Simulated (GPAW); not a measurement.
# Core-hole calculation of the Si K edge in diamond-type (Si)₁₋ₓ(Ge)ₓ at x = 0.75, part 2 of 3

Aim: the Si K edge in diamond-type (Si)₁₋ₓ(Ge)ₓ at x = 0.75, one member of a composition series.

GPAW 26.7.0; X-ray absorption from dipole matrix elements to empty bands, plane-wave PAW PBE.

So far. Step 3 (Ground state of the crystal): The mesh shows a gap of only 0.26 eV, so the system is treated as a metal and the core electron is put at the Fermi level (neutral cell).

## Step 5: Spectrum with XCH, Si atom 2

The holes are 7.9 Å apart. In GPAW the data set carries the hole's charge, so charge=0 means a charged cell and charge=-1 a neutral one. The excited electron is kept in the cell, where it fills the lowest empty states and screens the hole. After the field has converged, empty bands are computed with the density fixed and the dipole matrix elements are summed.

The absorber has 1 Si at 2.37 Å, 2 Ge at 2.40 Å and 1 Ge at 2.42 Å (tetrahedral).

File xas.py:

```python
import numpy as np
from ase import Atoms
from ase.parallel import parprint, paropen
from gpaw import GPAW, PW, FermiDirac, Mixer, MixerDif, setup_paths
from gpaw.test import gen
setup_paths.insert(0, '.')
gen('Si', name='fch1s', xcname='PBE', corehole=(1, 0, 1), write_xml=True)
from gpaw.mpi import world
world.barrier()

atoms = Atoms('Si2Ge7SiGe2SiGe3',
    cell=[[0, 5.60125, 5.60125],
     [5.60125, 0, 5.60125],
     [5.60125, 5.60125, 0]],
    scaled_positions=[[0.9963663, 0.0038305, 0.0016139],
     [0.1233183, 0.121868, 0.1231776],
     [0.0019542, 0.0021351, 0.4949157],
     [0.1248502, 0.1243128, 0.628277],
     [0.0007385, 0.493496, 0.0021118],
     [0.1282261, 0.628737, 0.1190863],
     [0.0011379, 0.5008825, 0.4971524],
     [0.1235394, 0.625321, 0.6255175],
     [0.4966243, 0.0030921, 0.0035205],
     [0.6279255, 0.1294297, 0.1210563],
     [0.5030687, 0.0010381, 0.4943892],
     [0.6252668, 0.124273, 0.6254832],
     [0.5016217, 0.4959435, 0.0010014],
     [0.6225997, 0.6232858, 0.1244083],
     [0.4988524, 0.4994656, 0.5010843],
     [0.6244617, 0.6225872, 0.6292052]],
    pbc=True)
atoms.calc = calc = GPAW(legacy_gpaw=True, mode=PW(400, force_complex_dtype=True), xc='PBE', setups={1: 'fch1s'},
    kpts={'size': (3, 3, 3), 'gamma': True}, occupations=FermiDirac(0.1),
    charge=-1, mixer=Mixer(0.1, 5, 50), maxiter=150,
    convergence={'density': 0.0001, 'eigenstates': 1e-6}, txt='scf.txt')
energy = atoms.get_potential_energy() + calc.get_reference_energy()
ef = calc.get_fermi_level()
out = dict(energy=energy, fermi=ef, forces=atoms.get_forces().tolist())
parprint(f'all-electron energy {energy:.4f} eV, Fermi level {ef:.4f} eV')
ev = np.array([[calc.get_eigenvalues(k, s) for k in range(len(calc.get_ibz_k_points()))] for s in range(calc.get_number_of_spins())])
out['homo'], out['lumo'], out['counts'] = ev[ev < ef].max(), ev[ev > ef].min(), sorted(set((ev < ef).sum((0, 2)).tolist()))
out['filled'] = (ev[:, 0] < ef).sum(1).tolist()

from ase.units import Ha
from gpaw.xas import dipole_matrix_elements
nb = int(calc.get_number_of_electrons() / 2) + 180
top, nb = nb, nb + 8 + nb // 12
nscf = calc.fixed_density(kpts={'size': (4, 4, 4), 'gamma': True}, nbands=nb,
    convergence={'bands': top, 'eigenstates': 5e-3}, maxiter=60, txt='nscf.txt')
cell = atoms.cell.array
ops = [cell.T @ U.T @ np.linalg.inv(cell.T) for U in nscf.wfs.kd.symmetry.op_scc]
E = np.arange(-6, 30, 0.1)
fwhm = np.interp(E, [4, 25], [0.9, 3.5])
Y, X, zero, highest = 0, 0, 1e9, 1e9
for spin in range(nscf.get_number_of_spins()):
    wfs = nscf.wfs
    mine = wfs.bd.get_slice()  # this rank's bands
    A = dipole_matrix_elements(wfs.setups[1])
    eps = np.zeros((wfs.kd.nibzkpts, nb))
    d = np.zeros((3, A.shape[1], wfs.kd.nibzkpts, nb), complex)
    for kpt in wfs.kpt_u:
        if kpt.s == spin and 1 in kpt.P_ani:
            eps[kpt.k, mine] = kpt.eps_n * Ha
            d[:, :, kpt.k, mine] = (kpt.weight * wfs.nspins / 2) ** 0.5 * np.inner(A, kpt.P_ani[1])
    world.sum(eps)
    world.sum(d)
    T = np.einsum('amkn,bmkn->abkn', d, d.conj()).real
    T = sum(np.einsum('ai,ijkn,bj->abkn', R, T, R) for R in ops) / len(ops)
    empty = eps > ef
    zero, highest = min(zero, eps[empty].min()), min(highest, eps[:, top - 1].min())
    lines = [(eps, T, empty)] if spin == 0 else lines + [(eps, T, empty)]
for eps, T, empty in lines:
    f = np.einsum('aakn->akn', T).reshape(3, -1)
    x = eps.ravel() - zero
    w = np.interp(x, E, fwhm) / 2.35482
    g = np.exp(-0.5 * ((E[:, None] - x) / w) ** 2) / (w * (2 * np.pi) ** 0.5)
    Y = Y + (f * empty.ravel()) @ g.T
    X = X + (f * ~empty.ravel()) @ g.T
out.update(E=E.round(2).tolist(), xas=Y.tolist(), xes=X.tolist(), zero=zero, valid=highest - zero, nk=len(eps), nb=nb)
for i in range(0, len(E), 10):
    parprint(f'{E[i]:7.2f}', *(f'{v:10.3e}' for v in Y[:, i]))
import json
with paropen('out.json', 'w') as f:
    json.dump(out, f)
```

Command:

```sh
$ OMP_NUM_THREADS=1 mpirun -n 4 gpaw python xas.py
```

Numbers of over 12 decimals in the logs are rounded to 6 here.

Output:

```text
Input parameters:
  charge: -1
  convergence: {density: 0.0001,
                eigenstates: 1e-06}
  kpts: {gamma: True,
         size: (3, 3, 3)}
  maxiter: 150
  mixer: {backend: pulay,
          beta: 0.1,
          method: separate,
          nmaxold: 5,
          weight: 50}
  mode: {ecut: 400.0,
         force_complex_dtype: True,
         name: pw}
  occupations: {fixmagmom: False,
                name: fermi-dirac,
                width: 0.1}
  setups: {1: fch1s}
  xc: PBE

Initialize ...

[... PAW data sets ...]

Reference energy: -714855.623685  # eV

Spin-paired calculation

[... convergence settings ...]
Symmetries present (total): 1
  [... symmetry matrices ...]

27 k-points: 3 x 3 x 3 Monkhorst-Pack grid
14 k-points in the irreducible part of the Brillouin zone
       k-points in crystal coordinates                weights
   0:     0.00000000    0.00000000    0.00000000          1/27
   1:     0.00000000    0.00000000    0.33333333          2/27
   2:     0.00000000    0.33333333   -0.33333333          2/27
   3:     0.00000000    0.33333333    0.00000000          2/27
   4:     0.00000000    0.33333333    0.33333333          2/27
   5:     0.33333333   -0.33333333   -0.33333333          2/27
   6:     0.33333333   -0.33333333    0.00000000          2/27
   7:     0.33333333   -0.33333333    0.33333333          2/27
   8:     0.33333333    0.00000000   -0.33333333          2/27
   9:     0.33333333    0.00000000    0.00000000          2/27
          ...
  13:     0.33333333    0.33333333    0.33333333          2/27

Wave functions: Plane wave expansion
  Cutoff energy: 400.000 eV
  Number of coefficients (min, max): 6374, 6405
  Pulay-stress correction: 0.000000 eV/Ang^3 (de/decut=0.000000)
  Using FFTW library
  Wavefunction extrapolation:
    Improved wavefunction reuse through dual PAW basis

Occupation numbers: Fermi-Dirac:
  width: 0.1000  # eV

Eigensolver
   Davidson(niter=2)

Densities:
  Coarse grid: 40*40*40 grid
  Fine grid: 80*80*80 grid
  Total Charge: 0.000000

Density mixing:
  Method: separate
  Backend: pulay
  Linear mixing parameter: 0.1
  old densities: 5
  Width of damping distribution: 1.1
  Damping of long wavelength oscillations: 50

[... Hamiltonian set-up ...]
Number of atoms: 16
Number of atomic orbitals: 64
Number of bands in calculation: 43
Number of valence electrons: 65
Bands to converge: occupied

... initialized

Initializing position-dependent things.

Density initialized from atomic densities
Creating initial wave functions:
  43 bands from LCAO basis set

                             Ge
                    Ge
           Si           Ge
                      Ge
                Si
             Si  Ge        Ge
                  Ge
         Ge            Ge
                    Ge
              Ge
           Si
                Ge

Atomic positions and initial magnetic moments

Positions:
   0 Si     0.030495    5.589937    5.602352    ( 0.0000,  0.0000,  0.0000)
   1 Si     1.372562    1.380685    1.373350    ( 0.0000,  0.0000,  0.0000)
   2 Ge     2.784106    2.783093    0.022905    ( 0.0000,  0.0000,  0.0000)
   3 Ge     4.215444    4.218454    1.395624    ( 0.0000,  0.0000,  0.0000)
   4 Ge     2.776023    0.015965    2.768331    ( 0.0000,  0.0000,  0.0000)
   5 Ge     4.188745    1.385259    4.239940    ( 0.0000,  0.0000,  0.0000)
   6 Ge     5.590243    2.791049    2.811942    ( 0.0000,  0.0000,  0.0000)
[...]
13 Ge     4.188022    4.184179    6.978516    ( 0.0000,  0.0000,  0.0000)
  14 Ge     5.604330    5.600895    5.591829    ( 0.0000,  0.0000,  0.0000)
  15 Ge     7.011602    7.022102    6.985033    ( 0.0000,  0.0000,  0.0000)

Unit cell:
           periodic     x           y           z      points  spacing
  1. axis:    yes    0.000000    5.601250    5.601250    40     0.1617
  2. axis:    yes    5.601250    0.000000    5.601250    40     0.1617
  3. axis:    yes    5.601250    5.601250    0.000000    40     0.1617

  Lengths:   7.921364   7.921364   7.921364
  Angles:   60.000000  60.000000  60.000000

Effective grid spacing dv^(1/3) = 0.1764

iter:   1   -89.332689
iter:   2   -86.358582   -1.67  -0.80
iter:   3   -84.846887   -1.62  -0.87
iter:   4   -84.813739   -2.02  -1.00
iter:   5   -84.701468   -2.46  -1.23
iter:   6   -84.702424   -3.66  -2.02
iter:   7   -84.695569c  -3.70  -2.06
iter:   8   -84.701689c  -3.53  -2.40
iter:   9   -84.693571c  -3.71  -2.39
iter:  10   -84.693527c  -5.64  -2.96
iter:  11   -84.693770c  -5.44  -3.19
iter:  12   -84.693541c  -5.44  -3.32
iter:  13   -84.693581c  -6.87c -3.39
iter:  14   -84.693600c  -7.09c -3.52
iter:  15   -84.693631c  -7.00c -3.61
iter:  16   -84.693620c  -7.23c -3.72
iter:  17   -84.693633c  -7.77c -3.94
iter:  18   -84.693624c  -7.72c -4.03c

Converged after 18 iterations.

Dipole moment: (-29.795197, -28.069038, -27.884851) |e|*Ang

Energy contributions relative to reference atoms: (reference = -714855.623685)

Kinetic:       +202.324152
Potential:     -183.705450
External:        +0.000000
XC:            -102.995146
Entropy (-ST):   -0.089484
Local:           -0.272437
SIC:             +0.000000
--------------------------
Free energy:    -84.738366
Extrapolated:   -84.693624

Showing only first 2 kpts
 Kpt  Band  Eigenvalues  Occupancy
  0    30      5.72451    1.98996
  0    31      5.78867    1.98101
  0    32      5.80791    1.97702
  0    33      6.03959    1.78910

  1    30      5.34878    1.99976
  1    31      5.35973    1.99974
  1    32      6.05444    1.75938
[...]
Fermi level: 6.25340

No gap
No difference between direct/indirect transitions

Forces in eV/Ang:
  0 Si    0.09502   -0.00817    0.00654
  1 Si   -0.17540   -0.24292   -0.20513
  2 Ge    0.11084    0.09791   -0.11963
  3 Ge    0.07096    0.06193    0.16454
  4 Ge    0.10336   -0.11413    0.08941
  5 Ge    0.06175    0.20889    0.08010
  6 Ge    0.02588   -0.00864   -0.03677
[...]
13 Ge   -0.02971   -0.03258   -0.23961
 14 Ge    0.00532    0.02279    0.03028
 15 Ge    0.02568    0.00864   -0.00373
Scalar-relativistic atomic PBE calculation for Si (Silicon, Z=14)
Core hole in 1s state (1s occupation: 1.0)
450 radial gridpoints.
|------------------------------------------------|
|------------------------------------------------|
[... the atom generator's iteration count ...]

Energy contributions:
-------------------------
Kinetic:     +221.745190
XC:           -16.785200
Potential:   -426.372331
-------------------------
Total:       -221.412342

state      eigenvalue         ekin         rmax
-----------------------------------------------
1s^1.0 :   -71.206846    96.114624        0.072
2s^2.0 :    -6.491723    14.943914        0.433
2p^6.0 :    -4.995075    14.633345        0.356
3s^2.0 :    -0.832019     2.235437        1.584
3p^2.0 :    -0.528006     1.735896        1.752
-----------------------------------------------
(units: Bohr and Hartree)

Generating PAW setup
Kinetic energy of the core from tauc = 214.240136
Cutoffs:
rc(s)=2.000
rc(p)=2.000
rc(d)=2.000
rc(vbar)=1.800
rc(comp)=2.000
rc(nct)=2.000

Kinetic energy of the core states: 213.802523
Charge: 1.0
Core electrons: 9.0
Valence electrons: 4.0
Pseudo-core charge: 0.074419
Shape function alpha=2.500
Pseudo-electron charge 4.463919
state    eigenvalue         norm
--------------------------------
3s(2) :    -0.832019     1.189601
*s    :     0.167981
3p(2) :    -0.528006     1.005149
*p    :     0.471994
*d    :     0.000000
--------------------------------

Diagonalizing with gridspacing h=0.050

state   all-electron     PAW
-------------------------------
3s:      -0.832019    -0.832268
3p:      -0.528006    -0.528057
*d:                   -0.145245
*f:                   -0.019937
-------------------------------
all-electron energy -714940.3173 eV, Fermi level 6.2534 eV
[...]
27.00  4.262e-06  4.275e-06  4.277e-06
  28.00  3.822e-06  3.846e-06  3.856e-06
  29.00  3.302e-06  3.306e-06  3.329e-06
```

Elapsed: 10 min, on 4 MPI ranks of Arm Neoverse N1, shared host; peak memory 0.7 GiB; 41 min of CPU time.

The Si K spectrum, Si atom 2, excited-electron core hole (neutral cell) (energy from the lowest empty level; intensity scaled to a mean of 1 over the first 20 eV):

| E (eV) | isotropic | ε ∥ x | ε ∥ y |
| --- | --- | --- | --- |
| -2.0 | 0.00 | 0.00 | 0.00 |
| -1.5 | 0.00 | 0.00 | 0.00 |
| -1.0 | 0.00 | 0.00 | 0.00 |
| -0.5 | 0.07 | 0.09 | 0.07 |
| 0.0 | 0.61 | 0.66 | 0.59 |
| 0.5 | 1.40 | 1.40 | 1.39 |
| 1.0 | 1.52 | 1.54 | 1.50 |
| 1.5 | 1.33 | 1.31 | 1.33 |
| 2.0 | 1.08 | 1.04 | 1.11 |
| 2.5 | 1.35 | 1.30 | 1.38 |
| 3.0 | 1.98 | 1.93 | 2.01 |
| 3.5 | 1.92 | 1.87 | 1.96 |
| 4.0 | 1.48 | 1.53 | 1.46 |
| 4.5 | 1.01 | 1.05 | 1.00 |
| 5.0 | 0.83 | 0.84 | 0.83 |
| 5.5 | 0.98 | 0.97 | 0.99 |
| 6.0 | 1.26 | 1.28 | 1.26 |
| 6.5 | 1.26 | 1.32 | 1.24 |
| 7.0 | 0.93 | 0.96 | 0.91 |
| 7.5 | 0.80 | 0.81 | 0.79 |
| 8.0 | 0.93 | 0.93 | 0.93 |
| 8.5 | 1.09 | 1.07 | 1.09 |
| 9.0 | 1.12 | 1.10 | 1.12 |
| 9.5 | 1.07 | 1.06 | 1.07 |
| 10.0 | 1.03 | 1.03 | 1.03 |
| 10.5 | 1.00 | 1.00 | 1.00 |
| 11.0 | 0.98 | 0.97 | 0.99 |
| 11.5 | 0.98 | 0.95 | 0.99 |
| 12.0 | 0.97 | 0.94 | 0.99 |
| 12.5 | 0.93 | 0.91 | 0.95 |
| 13.0 | 0.84 | 0.82 | 0.84 |
| 13.5 | 0.71 | 0.71 | 0.71 |
| 14.0 | 0.61 | 0.61 | 0.61 |
| 14.5 | 0.56 | 0.55 | 0.56 |
| 15.0 | 0.56 | 0.53 | 0.57 |
| 15.5 | 0.60 | 0.57 | 0.61 |
| 16.0 | 0.66 | 0.63 | 0.67 |
| 16.5 | 0.72 | 0.70 | 0.72 |
| 17.0 | 0.76 | 0.77 | 0.76 |
| 17.5 | 0.79 | 0.81 | 0.78 |
| 18.0 | 0.79 | 0.82 | 0.78 |
| 18.5 | 0.79 | 0.81 | 0.78 |
| 19.0 | 0.78 | 0.80 | 0.77 |
| 19.5 | 0.78 | 0.80 | 0.78 |
| 20.0 | 0.79 | 0.80 | 0.78 |
| 20.5 | 0.78 | 0.79 | 0.77 |
| 21.0 | 0.76 | 0.77 | 0.75 |
| 21.5 | 0.74 | 0.75 | 0.73 |
| 22.0 | 0.73 | 0.73 | 0.72 |
| 22.5 | 0.73 | 0.73 | 0.73 |
| 23.0 | 0.75 | 0.75 | 0.75 |
| 23.5 | 0.79 | 0.79 | 0.79 |
| 24.0 | 0.83 | 0.83 | 0.83 |
| 24.5 | 0.86 | 0.86 | 0.86 |
| 25.0 | 0.89 | 0.88 | 0.89 |
| 25.5 | 0.89 | 0.89 | 0.89 |
| 26.0 | 0.88 | 0.88 | 0.88 |

Main maxima below 24 eV (height): 0.9 eV (1.54), 3.2 eV (2.05), 6.3 eV (1.32), 8.9 eV (1.12) and 17.8 eV (0.79). A K edge sees empty p states on the absorber.

The total-energy difference is 1851.75 eV. One term is added: -14.97 eV, since the hole is spin-paired here and a spin-polarised one costs that much less in the free atom (computed apart). The photon energy is then 1836.78 eV. The tabulated edge of the element is 1839 eV. The functional leaves an error of a few eV in such absolute values.

## Step 6: Cell without a hole, the energy reference

The absorbing element, whose data set is made anew, changes for the next run, so it gets a reference energy of its own.

File scf.py:

```python
import numpy as np
from ase import Atoms
from ase.parallel import parprint, paropen
from gpaw import GPAW, PW, FermiDirac, Mixer, MixerDif, setup_paths
from gpaw.test import gen
setup_paths.insert(0, '.')
gen('Ge', name='nch1s', xcname='PBE', corehole=(1, 0, 0), write_xml=True)
from gpaw.mpi import world
world.barrier()

atoms = Atoms('Si2Ge7SiGe2SiGe3',
    cell=[[0, 5.60125, 5.60125],
     [5.60125, 0, 5.60125],
     [5.60125, 5.60125, 0]],
    scaled_positions=[[0.9963663, 0.0038305, 0.0016139],
     [0.1233183, 0.121868, 0.1231776],
     [0.0019542, 0.0021351, 0.4949157],
     [0.1248502, 0.1243128, 0.628277],
     [0.0007385, 0.493496, 0.0021118],
     [0.1282261, 0.628737, 0.1190863],
     [0.0011379, 0.5008825, 0.4971524],
     [0.1235394, 0.625321, 0.6255175],
     [0.4966243, 0.0030921, 0.0035205],
     [0.6279255, 0.1294297, 0.1210563],
     [0.5030687, 0.0010381, 0.4943892],
     [0.6252668, 0.124273, 0.6254832],
     [0.5016217, 0.4959435, 0.0010014],
     [0.6225997, 0.6232858, 0.1244083],
     [0.4988524, 0.4994656, 0.5010843],
     [0.6244617, 0.6225872, 0.6292052]],
    pbc=True)
atoms.calc = calc = GPAW(legacy_gpaw=True, mode=PW(400, force_complex_dtype=True), xc='PBE', setups={2: 'nch1s'},
    kpts={'size': (3, 3, 3), 'gamma': True}, occupations=FermiDirac(0.1),
    charge=0, mixer=Mixer(0.1, 5, 50), maxiter=150,
    convergence={'density': 0.0001, 'eigenstates': 1e-6}, txt='scf.txt')
energy = atoms.get_potential_energy() + calc.get_reference_energy()
ef = calc.get_fermi_level()
out = dict(energy=energy, fermi=ef, forces=atoms.get_forces().tolist())
parprint(f'all-electron energy {energy:.4f} eV, Fermi level {ef:.4f} eV')
ev = np.array([[calc.get_eigenvalues(k, s) for k in range(len(calc.get_ibz_k_points()))] for s in range(calc.get_number_of_spins())])
out['homo'], out['lumo'], out['counts'] = ev[ev < ef].max(), ev[ev > ef].min(), sorted(set((ev < ef).sum((0, 2)).tolist()))
out['filled'] = (ev[:, 0] < ef).sum(1).tolist()
import json
with paropen('out.json', 'w') as f:
    json.dump(out, f)
```

Command:

```sh
$ OMP_NUM_THREADS=1 mpirun -n 4 gpaw python scf.py
```

Output:

```text
Input parameters:
  convergence: {density: 0.0001,
                eigenstates: 1e-06}
  kpts: {gamma: True,
         size: (3, 3, 3)}
  maxiter: 150
  mixer: {backend: pulay,
          beta: 0.1,
          method: separate,
          nmaxold: 5,
          weight: 50}
  mode: {ecut: 400.0,
         force_complex_dtype: True,
         name: pw}
  occupations: {fixmagmom: False,
                name: fermi-dirac,
[...]
4s(2) :    -0.430924     1.107261
*s    :     0.569076
4p(2) :    -0.143178     1.010051
*p    :     0.856822
*d    :     0.000000
--------------------------------

Diagonalizing with gridspacing h=0.050

state   all-electron     PAW
-------------------------------
4s:      -0.430924    -0.431199
4p:      -0.143178    -0.143361
*d:                    0.031896
*f:                    0.067241
-------------------------------
all-electron energy -716792.0665 eV, Fermi level 6.0065 eV
[key lines of the parts left out:]
Converged after 16 iterations.
Dipole moment: (-29.396092, -27.670229, -27.476099) |e|*Ang
Free energy:    -75.047951
Fermi level: 6.00655
```

It took 68 s on 4 MPI ranks; peak memory 0.32 GiB.

Reference energy: -716792.066 eV with the cores included.

(Continued in part 3 of 3.)

[Banner, clock and machine lines of the logs are left out without a mark of their own.]

[Logs are printed without paths, hosts, clocks, repeated set-up lines and the standing remarks that a program may print on its own settings, such as how far it seeks lower states.]

[Hosts, paths, dates, database ids (printed as entryN), source tags and the programs' standing remarks are cut or masked in the printed files.]

[Lists of maxima count a maximum above −3 eV only where it reaches 4 % of the highest in the window and stands out from its surroundings by 2 % of it (1.5 % where it reaches 55 %); shoulders and weaker maxima are passed over, and of the rest the first, up to two pre-edge ones and the few strongest are named.]
